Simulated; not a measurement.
# Band gap of Ag3AuSe2 (I4_132) from density functionals to GW

What gap does each level of theory give for Ag3AuSe2 (I4_132), and in what time?

Calculated with an electronic-structure code; density functionals, hybrids and G0W0, plane waves, PAW.

In doubt: one-shot GW on d or f shells is unsure (step 6), so the values of those runs are not to be relied on.

## 1. Set-up

It takes space group I4_132 (No. 214, cubic). The conventional cell has a = 9.950 Å, b = 9.950 Å, c = 9.950 Å, α = 90.00°, β = 90.00°, γ = 90.00°. Nearest to Ag lie 4 Se at 2.74 to 2.87 Å and 2 Au at 3.01 Å and 2 Ag at 3.01 Å. Nearest to Se lie 1 Au at 2.48 Å and 6 Ag at 2.74 to 2.87 Å. Nearest to Au lie 2 Se at 2.48 Å. Farther neighbours and most contacts between anions are not listed.

Geometry: measured cell, ions relaxed with r2SCAN. The runs that relaxed it are not among those shown. Spin-orbit coupling is left out unless a step names it. The default PAW set here is soft_2. Its files were made with PBE.

## 2. r2SCAN on the 4×4×4 mesh

Levels along a band path and on the mesh show where this functional puts the band edges.

This step: DFT, r2SCAN, plane waves, PAW.

The input, input.yaml:

```yaml
crystal:
  lattice:
    - [-4.975, 4.975, 4.975]
    - [4.975, -4.975, 4.975]
    - [4.975, 4.975, -4.975]
  atoms:
    - { symbol: Ag, position: [0.25, 0.6207106707, 0.3707106707] }
    - { symbol: Ag, position: [0.6207106707, 0.75, 0.3707106707] }
    - { symbol: Ag, position: [0.75, 0.8792893293, 0.1292893293] }
    - { symbol: Ag, position: [0.8792893293, 0.25, 0.1292893293] }
    - { symbol: Ag, position: [0.3707106707, 0.25, 0.6207106707] }
    - { symbol: Ag, position: [0.3707106707, 0.6207106707, 0.75] }
    - { symbol: Ag, position: [0.1292893293, 0.75, 0.8792893293] }
    - { symbol: Ag, position: [0.1292893293, 0.8792893293, 0.25] }
    - { symbol: Ag, position: [0.25, 0.1292893293, 0.8792893293] }
    - { symbol: Ag, position: [0.6207106707, 0.3707106707, 0.25] }
    - { symbol: Ag, position: [0.75, 0.3707106707, 0.6207106707] }
    - { symbol: Ag, position: [0.8792893293, 0.1292893293, 0.75] }
    - { symbol: Se, position: [0.5378148057, 0.5378148057, 0.5378148057] }
    - { symbol: Se, position: [0.5378148057, 0.5, 0.0] }
    - { symbol: Se, position: [0.5, 0.0, 0.9621851943] }
    - { symbol: Se, position: [0.0, 0.5378148057, 0.5] }
    - { symbol: Se, position: [0.9621851943, 0.5, 0.0] }
    - { symbol: Se, position: [0.9621851943, 0.9621851943, 0.9621851943] }
    - { symbol: Se, position: [0.0, 0.9621851943, 0.5] }
    - { symbol: Se, position: [0.5, 0.0, 0.5378148057] }
    - { symbol: Au, position: [0.25, 0.25, 0.25] }
    - { symbol: Au, position: [0.25, 0.5, 0.0] }
    - { symbol: Au, position: [0.5, 0.0, 0.25] }
    - { symbol: Au, position: [0.0, 0.25, 0.5] }
kpoints:
  mp_grid: { grid: [4, 4, 4] }
  band_path:
    path:
      - [[0.0, 0.0, 0.0], [0.5, -0.5, 0.5], [0.0, 0.0, 0.5], [0.0, 0.0, 0.0], [0.25, 0.25, 0.25], [0.5, -0.5, 0.5]]
      - [[0.25, 0.25, 0.25], [0.0, 0.0, 0.5]]
    npoints: 10
hamiltonian:
  xc: r2scan
scf:
  occupations: { method: fermi_dirac, width: 0.02 }
  n_extra_bands: 12
output:
  eigenvalues: true
```

Launch:

```sh
$ dft run input.yaml --threads 16 --pin off --max-ram 82944MiB --backend cuda --events-out ev --progress --plain --runs-dir out --devices 1 --max-vram 78GiB
```

Numbers of over 12 decimals in the logs are rounded to 6 here.

The program printed:

```text
scf.n_extra_bands = 12 over 216 filled bands (N_el = 432.0): the run solves 228 bands
GPUs: using 1 of 1 available (devices: 1).
Engine: dft, aarch64-unknown-linux-gnu
Pseudopotentials: kind: paw
Pseudopotential: Ag, paw, valence charge 19, recommended cutoff 500 eV (meta_gga), Ag.paw
Pseudopotential: Se, paw, valence charge 16, recommended cutoff 500 eV (meta_gga), Se.paw
Pseudopotential: Au, paw, valence charge 19, recommended cutoff 500 eV (meta_gga), Au.paw
Functional definition: r2SCAN
  parameter k0 = 0.174
  parameter k1 = 0.065
  parameter a1 = 4.9479
  exchange = r2scan_x(k0 = k0, k1 = k1, a1 = a1)
  correlation = r2scan_c
[...]
Crystal: 24 atoms, lattice volume = 492.537 Å³
Basis set: ecut = 500 eV, 12527 PW (Γ), exchange–correlation on 256×256×256 points (64 copies of the dense FFT grid, shifted against one another)
Bands: 228, of which v1, the nominal top of the filled ones, is band 216 counted from 1 (215 counted from 0)
Symmetry: 24 space group operations
Space group: I4132 (ITA 214), of the structure as read, at distance tolerance 7.9e-5 Å
k-points: 8 of 64
Non-local potential: Ag, projectors of the file, l = 0: 3, l = 1: 2, l = 2: 2, l = 3: 1
Non-local potential: Se, projectors of the file, l = 0: 2, l = 1: 2, l = 2: 3, l = 3: 1
Non-local potential: Au, projectors of the file, l = 0: 3, l = 1: 2, l = 2: 2, l = 3: 1
PAW form: soft (Blöchl's): semilocal exchange-correlation on the pseudo side does not see the compensation charge
PAW frozen core: Ag, regenerated for the run's functional (the file was generated under x = pbe(κ = 0.804, μ = 0.219515), c = pbe(β = 0.066725))
PAW frozen core: Se, regenerated for the run's functional (the file was generated under x = pbe(κ = 0.804, μ = 0.219515), c = pbe(β = 0.066725))
PAW frozen core: Au, regenerated for the run's functional (the file was generated under x = pbe(κ = 0.804, μ = 0.219515), c = pbe(β = 0.066725))
PAW one-centre angular grid: Ag, 590 points (default); XC on 160 Gauss nodes
PAW one-centre angular grid: Se, 590 points (default); XC on 160 Gauss nodes
PAW one-centre angular grid: Au, 590 points (default); XC on 160 Gauss nodes
Initial density: superposition of atomic densities (neutral atoms: chi_scale 0, normalization atom), corrected by the library's trained network
Initial wavefunctions: pseudopotential atomic-orbital guess
[...]
Functional: x = r2scan, c = r2scan; τ floored in thin density (d = 2e-4 eV/Å³)
SCF iter   1: F=—  HF=-187729.918737 eV  |F-HF|=—  |Δ(HF+E_count)|=         —  Δρ=1.10e-2  dr2=5.77e-1  dr2_τ=1.07e-1  ethr=1.77e-3  ⟨swp⟩=5.2  Hψ=5976  notcnv=0
preconditioner: auto → Resta (q_TF=auto, 2.669 Å⁻¹)  ε∞=13.0  [insulator: Δε(μ)=0.470 eV  Ē_g=7.230 eV  σ=0.020 eV  W_gap=1.00  n_scr=140 (ndim 8)  ℏωp=25.0 eV  f_vac=0.058  D(μ)=0.00/eV (n_scr^D=0)  ε∞_Penn≈13.0]
SCF iter   2: F=—  HF=-187729.857040 eV  |F-HF|=—  |Δ(HF+E_count)|=   6.17e-2  Δρ=5.19e-3  dr2=1.14e-1  dr2_τ=1.53e-2  ethr=1.34e-4  ⟨swp⟩=2.0  Hψ=3080  notcnv=0  defer=32
SCF iter   3: F=—  HF=-187729.869492 eV  |F-HF|=—  |Δ(HF+E_count)|=   1.25e-2  Δρ=1.99e-3  dr2=2.35e-2  dr2_τ=7.04e-4  ethr=2.64e-5  ⟨swp⟩=2.0  Hψ=2615  notcnv=0  defer=32
SCF iter   4: F=—  HF=-187729.874887 eV  |F-HF|=—  |Δ(HF+E_count)|=   5.39e-3  Δρ=4.66e-4  dr2=9.45e-4  dr2_τ=1.67e-4  ethr=5.43e-6  ⟨swp⟩=2.0  Hψ=2752  notcnv=0  defer=32
SCF iter   5: F=—  HF=-187729.863992 eV  |F-HF|=—  |Δ(HF+E_count)|=   1.09e-2  Δρ=2.14e-4  dr2=2.88e-4  dr2_τ=1.32e-5  ethr=2.19e-7  ⟨swp⟩=2.0  Hψ=3390  notcnv=0  defer=32
SCF iter   6: F=—  HF=-187729.864025 eV  |F-HF|=—  |Δ(HF+E_count)|=   3.28e-5  Δρ=8.44e-5  dr2=4.77e-5  dr2_τ=1.65e-6  ethr=6.67e-8  ⟨swp⟩=2.0  Hψ=2688  notcnv=0  defer=32
SCF iter   7: F=—  HF=-187729.869613 eV  |F-HF|=—  |Δ(HF+E_count)|=   5.59e-3  Δρ=2.60e-5  dr2=6.79e-6  dr2_τ=4.17e-7  ethr=1.10e-8  ⟨swp⟩=2.9  Hψ=3398  notcnv=0  defer=32
SCF iter   8: F=—  HF=-187729.869613 eV  |F-HF|=—  |Δ(HF+E_count)|=   1.70e-7  Δρ=1.03e-5  dr2=1.08e-6  dr2_τ=3.02e-8  ethr=1.57e-9  ⟨swp⟩=2.0  Hψ=3008  notcnv=0  defer=32
[...]
SCF 1 converged in 9 iterations: F = -187729.869613 eV  dr2 = 5.95e-8
[...]
SCF converged after 9 iterations
[...]
k-point 2: bands = ["-94.5913", "-94.5913", "-94.5912", "-94.5912", "-81.0441", "-81.0440", "-81.0433", "-81.0432", "-81.0429", "-81.0424", "-81.0417", "-81.0413", "-81.0409", "-81.0408", "-81.0402", "-81.0400", "-45.6580", "-45.6579", "-45.6578", "-45.6578", "-45.3638", "-45.3637", "-45.3630", "-45.3615", "-45.3592", "-45.3578", "-45.3570", "-45.3569", "-43.7198", "-43.7166", "-43.7156", "-43.7154", "-43.7154", "- [...]
  k-point 7: bands = ["-94.5913", "-94.5913", "-94.5913", "-94.5912", "-81.0437", "-81.0437", "-81.0437", "-81.0432", "-81.0432", "-81.0432", "-81.0410", "-81.0410", "-81.0410", "-81.0405", "-81.0405", "-81.0405", "-45.6580", "-45.6578", "-45.6578", "-45.6578", "-45.3638", "-45.3638", "-45.3638", "-45.3594", "-45.3594", "-45.3594", "-45.3568", "-45.3568", "-43.7202", "-43.7202", "-43.7197", "-43.7083", "-43.7083", "- [...]
```

Run time: 5.6 s. Hardware: 1 × NVIDIA GB200 (shared by 2 runs) with 16 threads of Arm Neoverse V2, shared host; peak memory 2.1 GiB.

This step gave:

- filled bands: 216
- gap: 0.4697 eV
- valence top at: Γ
- conduction bottom at: Γ
- least direct gap: 0.4697 eV

Over mesh and path the gap is 0.470 eV, direct, at k = Γ.

## 3. r2SCAN+SOC on the 4×4×4 mesh

This run has two-component orbitals with spin-orbit coupling.

This step: DFT, r2SCAN with spin-orbit coupling, plane waves, PAW.

input.yaml: that of step 2 with these lines changed.

```diff
@@ -34,5 +34,7 @@
     path:
-      - [[0.0, 0.0, 0.0], [0.5, -0.5, 0.5], [0.0, 0.0, 0.5], [0.0, 0.0, 0.0], [0.25, 0.25, 0.25], [0.5, -0.5, 0.5]]
-      - [[0.25, 0.25, 0.25], [0.0, 0.0, 0.5]]
-    npoints: 10
+      - [0.0, 0.0, 0.0]
+      - [0.5, -0.5, 0.5]
+      - [0.0, 0.0, 0.5]
+      - [0.25, 0.25, 0.25]
+    npoints: 1
 hamiltonian:
@@ -41,3 +43,6 @@
   occupations: { method: fermi_dirac, width: 0.02 }
-  n_extra_bands: 12
+  n_extra_bands: 24
+magnetization:
+  noncollinear: true
+  spin_orbit: true
 output:
```

The program printed:

```text
[...]
GPUs: using 1 of 1 available (devices: 1).
[...]
non-collinear run that drives no moment, with spin-orbit: no starting moment large enough to seed its density (crystal.atoms[].spin), no starting occupations that ask for one, no magnetisation constraint and no magnetic field, so the semilocal B_xc is pinned to zero
[...]
Crystal: 24 atoms, lattice volume = 492.537 Å³
Basis set: ecut = 500 eV, 12527 PW (Γ), exchange–correlation on 256×256×256 points (64 copies of the dense FFT grid, shifted against one another)
Bands: 456, of which v1, the nominal top of the filled ones, is band 432 counted from 1 (431 counted from 0)
Symmetry: 24 space group operations + 24 with time reversal
[...]
k-points: 8 of 64
Projection manifold: j_resolved (fully-relativistic pseudo-atomic orbitals)
[...]
SCF iter   1: F=—  HF=-187526.461682 eV  |F-HF|=—  |Δ(HF+E_count)|=         —  Δρ=9.62e-2  dr2=9.36e1  dr2_τ=7.44e-1  dr2_m=0.00e0 (ungated)  ethr=3.10e-3  |M|=0.00e0 ∫|m|=0.00e0 μB  |m|>n=0.0e0 m-floor=0.0e0 τ_xc=0.0e0  β_m=0.30  ⟨swp⟩=6.0  Hψ=17107  notcnv=0  defer=1
[...]
spin=Noncollinear: Resta preconditioning applied to the charge; magnetization (m_x, m_y, m_z) channels mix plain (no charge-response kernel on spin).
SCF iter   2: F=—  HF=-187514.157484 eV  |F-HF|=—  |Δ(HF+E_count)|=    1.23e1  Δρ=3.73e-2  dr2=1.46e1  dr2_τ=2.71e-1  dr2_m=0.00e0 (ungated)  ethr=3.10e-3  |M|=0.00e0 ∫|m|=0.00e0 μB  |m|>n=0.0e0 m-floor=0.0e0 τ_xc=0.0e0  β_m=0.38  ⟨swp⟩=2.5  Hψ=7886  notcnv=0  defer=118
SCF iter   3: F=—  HF=-187511.819148 eV  |F-HF|=—  |Δ(HF+E_count)|=    2.34e0  Δρ=1.53e-2  dr2=2.27e0  dr2_τ=8.12e-3  dr2_m=0.00e0 (ungated)  ethr=3.10e-3  |M|=0.00e0 ∫|m|=0.00e0 μB  |m|>n=0.0e0 m-floor=0.0e0 τ_xc=0.0e0  β_m=0.62  ⟨swp⟩=2.0  Hψ=5013  notcnv=0  defer=138
[...]
SCF 1 converged in 11 iterations: F = -187511.398823 eV  dr2 = 5.90e-8
[...]
SCF converged after 11 iterations
[...]
```

Wall time 7 s (1 × NVIDIA GB200 (shared by 2 runs) with 16 threads); peak memory 3 GiB.

This step gave:

```
gap                  : 0.4924 eV
valence top at       : Γ
conduction bottom at : Γ
least direct gap     : 0.4924 eV
```

Over mesh and listed points the gap is 0.492 eV, direct, at k = Γ. r2SCAN+SOC against r2SCAN: 0.492 − 0.470 = +0.022 eV, with the same mesh, set of files (read in its fully relativistic form for the spin-orbit run) and cutoff, and both edges at the same k points. The spin-orbit run sees mesh and listed points alone, so its gap is an upper bound: the coupling can move an edge off these points, the more so as this crystal has no centre of inversion, and the change over the zone, its sign included where it is small, is not known.

## 4. HSE06 on the 2×2×2 mesh

HSE06 mixes in a quarter of exact exchange at short range.

This step: DFT, HSE06, plane waves, PAW.

input.yaml: that of step 3 with these lines changed.

```diff
@@ -31,3 +31,3 @@
 kpoints:
-  mp_grid: { grid: [4, 4, 4] }
+  mp_grid: { grid: [2, 2, 2] }
   band_path:
@@ -40,9 +40,6 @@
 hamiltonian:
-  xc: r2scan
+  xc: hse06
 scf:
-  occupations: { method: fermi_dirac, width: 0.02 }
-  n_extra_bands: 24
-magnetization:
-  noncollinear: true
-  spin_orbit: true
+  occupations: { method: fixed }
+  n_extra_bands: 12
 output:
```

The program printed:

```text
[...]
GPUs: using 1 of 1 available (devices: 1).
[...]
davidson cushion auto → on  (no smearing: the cushion is to keep the highest requested band from converging to the state above it; pin scf.eigensolver.cushion to override)
[...]
Crystal: 24 atoms, lattice volume = 492.537 Å³
Basis set: ecut = 420 eV, 9693 PW (Γ)
Bands: 228, of which v1, the nominal top of the filled ones, is band 216 counted from 1 (215 counted from 0)
Symmetry: 24 space group operations
[...]
k-points: 3 of 8
[...]
SCF iter   7: F=-187437.918347 eV  HF=-187437.918346 eV  |F-HF|=2.59e-7  |Δ(HF+E_count)|=   1.66e-6  Δρ=9.51e-6  dr2=2.20e-7  ethr=1.09e-9  ⟨swp⟩=3.0  Hψ=1856  notcnv=0
SCF 1 stopped early in 7 iterations: F = -187437.918347 eV  dr2 = 2.20e-7
[...]
hybrid outer 1: dexx = +1.992e-1 eV, tail = 9.42e-4 eV
[...]
SCF 3 converged in 5 iterations: F = -187502.259023 eV  dr2 = 7.24e-8
hybrid outer 2: dexx = +1.880e-5 eV, tail = 5.43e-7 eV, Δε = 2.03e-3 eV (about 6.42e-5 eV left of the loop's levels)
[...]
```

It took 18 s on 1 × NVIDIA GB200 (shared by 2 runs) with 16 threads; peak memory 2.7 GiB; 2.7 min of CPU time.

This step gave:

| Quantity | Value |
| --- | --- |
| gap | 0.9514 eV |
| valence top at | Γ |
| conduction bottom at | Γ |
| least direct gap | 0.9514 eV |
| exact-exchange fraction | 0.25 |

Over mesh and listed points the gap is 0.951 eV, direct, at k = Γ. HSE06 against r2SCAN: 0.951 − 0.470 = +0.481 eV. The runs also differ in mesh (4×4×4 and 2×2×2) and plane-wave cutoff (500 eV and 420 eV), so how much of this comes from the functional alone is not known.

## 5. HSE06+SOC on the 2×2×2 mesh

This step: DFT, HSE06 with spin-orbit coupling, plane waves, PAW.

input.yaml: that of step 4 with these lines changed.

```diff
@@ -42,4 +42,7 @@
 scf:
-  occupations: { method: fixed }
-  n_extra_bands: 12
+  occupations: { method: fermi_dirac, width: 0.02 }
+  n_extra_bands: 24
+magnetization:
+  noncollinear: true
+  spin_orbit: true
 output:
```

The program printed:

```text
[...]
GPUs: using 1 of 1 available (devices: 1).
[...]
Crystal: 24 atoms, lattice volume = 492.537 Å³
Basis set: ecut = 420 eV, 9693 PW (Γ)
Bands: 456, of which v1, the nominal top of the filled ones, is band 432 counted from 1 (431 counted from 0)
Symmetry: 24 space group operations + 24 with time reversal
[...]
k-points: 3 of 8
Projection manifold: j_resolved (fully-relativistic pseudo-atomic orbitals)
[...]
SCF iter   3: F=—  HF=-187617.613759 eV  |F-HF|=—  |Δ(HF+E_count)|=    1.12e1  Δρ=1.78e-2  dr2=1.86e0  dr2_m=0.00e0 (ungated)  ethr=5.83e-4  |M|=0.00e0 ∫|m|=0.00e0 μB  |m|>n=0.0e0 m-floor=0.0e0 τ_xc=0.0e0  β_m=0.29  ⟨swp⟩=6.7  Hψ=6335  notcnv=0  defer=14
[...]
SCF 1 converged in 12 iterations: F = -187617.243268 eV  dr2 = 4.53e-10
[...]
hybrid outer 1: dexx = +2.087e-1 eV, tail = 9.41e-4 eV
[...]
SCF 3 converged in 6 iterations: F = -187537.979825 eV  dr2 = 2.50e-8
[...]
```

The job ended after 74 s (1 × NVIDIA GB200 (shared by 2 runs) with 16 threads; peak memory 7.3 GiB).

This step gave:

* gap: 0.9704 eV
* valence top at: Γ
* conduction bottom at: Γ
* least direct gap: 0.9704 eV
* exact-exchange fraction: 0.25

Over mesh and listed points the gap is 0.970 eV, direct, at k = Γ. HSE06+SOC against HSE06: 0.970 − 0.951 = +0.019 eV, with the same mesh, set of files (read in its fully relativistic form for the spin-orbit run) and cutoff, and both edges at the same k points. The spin-orbit run sees mesh and listed points alone, so its gap is an upper bound: the coupling can move an edge off these points, the more so as this crystal has no centre of inversion, and the change over the zone, its sign included where it is small, is not known.

## 6. G0W0@r2SCAN, 2×2×2 mesh, 5240 empty bands, screening to 280 eV, hard PAW files

G0W0 replaces the xc potential by a self-energy built once from the orbitals of the start. Levels are corrected in the window of bands that the input names, at points of the mesh.

This step: G0W0 on r2SCAN, plane waves, PAW.

input.yaml: that of step 5 with these lines changed.

```diff
@@ -32,18 +32,12 @@
   mp_grid: { grid: [2, 2, 2] }
-  band_path:
-    path:
-      - [0.0, 0.0, 0.0]
-      - [0.5, -0.5, 0.5]
-      - [0.0, 0.0, 0.5]
-      - [0.25, 0.25, 0.25]
-    npoints: 1
 hamiltonian:
-  xc: hse06
+  xc: r2scan
+  pseudopotentials: { kind: paw, source: dft }
 scf:
-  occupations: { method: fermi_dirac, width: 0.02 }
-  n_extra_bands: 24
-magnetization:
-  noncollinear: true
-  spin_orbit: true
-output:
-  eigenvalues: true
+  occupations: { method: fixed }
+gw:
+  n_empty_bands: 5240
+  ecut_chi: 280.0
+  qp_bands: [v4, c4]
+  qp_kpoints: band_edges
+  screening: { model: contour_deformation }
```

The program printed:

```text
GPUs: using 1 of 1 available (devices: 1).
[...]
Crystal: 24 atoms, lattice volume = 492.537 Å³
Basis set: ecut = 930 eV, 31677 PW (Γ), exchange–correlation on 432×432×432 points (64 copies of the dense FFT grid, shifted against one another)
Bands: 260, of which v1, the nominal top of the filled ones, is band 216 counted from 1 (215 counted from 0)
Symmetry: 24 space group operations
[...]
k-points: 3 of 8
[...]
0   219     14.6301   -10.7825    -3.3205   -13.8841  0.7741    14.4127    14.4113  root
     0   220     15.0269   -11.9467    -3.7873   -15.5494  0.7698    14.8434    14.8423  root
[...]
2   217     15.8998   -10.9248    -3.6897   -14.4215  0.7663    15.7080    15.7067  root
     2   218     15.8998   -10.9248    -3.6897   -14.4215  0.7663    15.7080    15.7067  root
     2   219     15.8998   -10.9248    -3.6897   -14.4215  0.7663    15.7080    15.7067  root
     2   220     16.4440   -12.3409    -3.8719   -16.0839  0.7564    16.3156    16.3150  root
[key lines of the parts left out:]
SCF converged after 11 iterations
```

Wall time 4.4 min (1 × NVIDIA GB200 (shared by 2 runs) with 16 threads); peak memory 35 GiB; 6.5 min of CPU time.

Numbers from this step:

```
bands summed                                    : 5456
RPA ε∞ on this mesh (eigenvalues)               : 22.92, 22.92, 22.92
plane waves in the screening matrix             : 5281
G0W0 gap over the corrected points              : 0.6359 eV
k of the valence top                            : 0, 0, 0
k of the conduction bottom                      : 0, 0, 0
starting gap on the mesh                        : 0.4610 eV
Z at the valence top                            : 0.7421
Z at the conduction bottom                      : 0.7666
least direct G0W0 gap over the corrected points : 0.6359 eV
```

Over all 3 irreducible mesh points the G0W0 gap is 0.636 eV, direct, at k = Γ. The r2SCAN gap of this run on the mesh is 0.461 eV. The two states that bound the G0W0 gap lie that far apart at the start, so the correction of the gap is 0.636 − 0.461 = +0.175 eV. The program's warnings for this run: metallic iterate.

(Part 1 of 2 ends here.)

[Paths, hosts, dates, memory and timing lines, banners, echoed tables and standing remarks are left out of the program output.]

[Logs are printed without paths, hosts, clocks, repeated set-up lines and the standing remarks that a program may print on its own settings, such as how far it seeks lower states.]

[Runs of the session that timed out or met a known fault of the program may be left out.]

[Cells called generated may have been cut or substituted from an entry of the Crystallography Open Database or the Materials Project.]

[Hosts, paths, dates, database ids (printed as entryN), source tags and the programs' standing remarks are cut or masked in the printed files.]

[Where an RPA ε∞ is given, it is that of the G0W0 mesh and is not shown converged in it. Names of k-points follow the symmetry that the program found, which can be lower than the space group named. Band edges on a path are those of the sampled points; other points can move an edge, and change direct to indirect where valleys lie close.]

[Hybrid gaps are those of their k-mesh and are not shown converged in it.]
